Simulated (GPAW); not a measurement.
# OH/Ta(110): dipole along the normal against field, fitted and tested on a withheld row

System: OH/Ta(110), 4 Ta, 1 O and 1 H in the cell. Cell as run: a = 2.867, b = 2.867, c = 28.362 Å, angles 90.0, 90.0, 70.5°, 6 atoms. From the study “Screening of a field by OH/Ta(110)”.

Method: GPAW, PAW setups; slab in vacuum, relaxation; induced dipole against applied field (GPAW 26.7.0). Settings shared by all rows: cutoff 500 eV. A step this large can push the bands of the two faces into overlap; where that closed the gap, the step is pinned by the semilocal gap, which is too small. The in-plane lattice was kept as typed, which isn't the functional's own and leaves some strain; spin-orbit coupling and temperature are left out.

The table, with one value held back:

| field (V/Å) | dipole along the normal (e·Å) |
| --- | --- |
| -0.2 | 0.004247 |
| -0.1 | 0.0726 |
| -0.05 | 0.104 |
| 0 | 0.1346 |
| 0.05 | 0.1637 |
| 0.1 | ? |
| 0.2 | 0.2484 |
| 0.3 | 0.3032 |

What dipole along the normal should the row at field = 0.1 V/Å hold? Fit a suitable law to the other rows.

**Law.** In a weak field the induced dipole is proportional to the field, so the points should lie on a straight line whose intercept is the permanent dipole. In symbols, p = c0 + c1 F, with dipole along the normal in e·Å.

**Fit.** Least squares on 7 rows: the means are 0.0285714 for F and 0.14725 for the value; the sums about the means are Sxx = 0.179286 and Sxy = 0.106066. So c1 = Sxy/Sxx = 0.591601 and c0 = 0.14725 − c1 × 0.0285714 = 0.130347.

| field (V/Å) | computed | fit | computed − fit |
| --- | --- | --- | --- |
| -0.2 | 0.004247 | 0.01203 | -0.0078 |
| -0.1 | 0.0726 | 0.07119 | 0.0014 |
| -0.05 | 0.104 | 0.1008 | 0.0032 |
| 0 | 0.1346 | 0.1303 | 0.0043 |
| 0.05 | 0.1637 | 0.1599 | 0.0038 |
| 0.2 | 0.2484 | 0.2487 | -2.7e-4 |
| 0.3 | 0.3032 | 0.3078 | -0.0046 |

The slope, 0.592 e Å²/V, is the response of the cell; times 14.40 eV Å it is a polarisability volume α of 8.52 Å³. Over the cell's area of 7.747 Å², 4πα/A = 13.8 Å, which in a slab model is d (1 − 1/ε).

**Prediction.** At field = 0.1 V/Å the law predicts 0.1895 e·Å. The computed value is 0.1923 e·Å, 0.0028 above the prediction (1.5 % of it). The row lies between fitted rows, so this is an interpolation.

Wall times in the study that this comes from, which may hold more runs than are used here (GPAW, whole script, PBE, Ta4HO, 6 atoms, k-mesh 12×12, cutoff 500 eV): 8 runs, 6.5 to 12 min each, on 1 thread of Arm Neoverse V1, shared host.

[Hosts, paths, dates, database ids (printed as entryN), source tags and the programs' standing remarks are cut or masked in the printed files.]
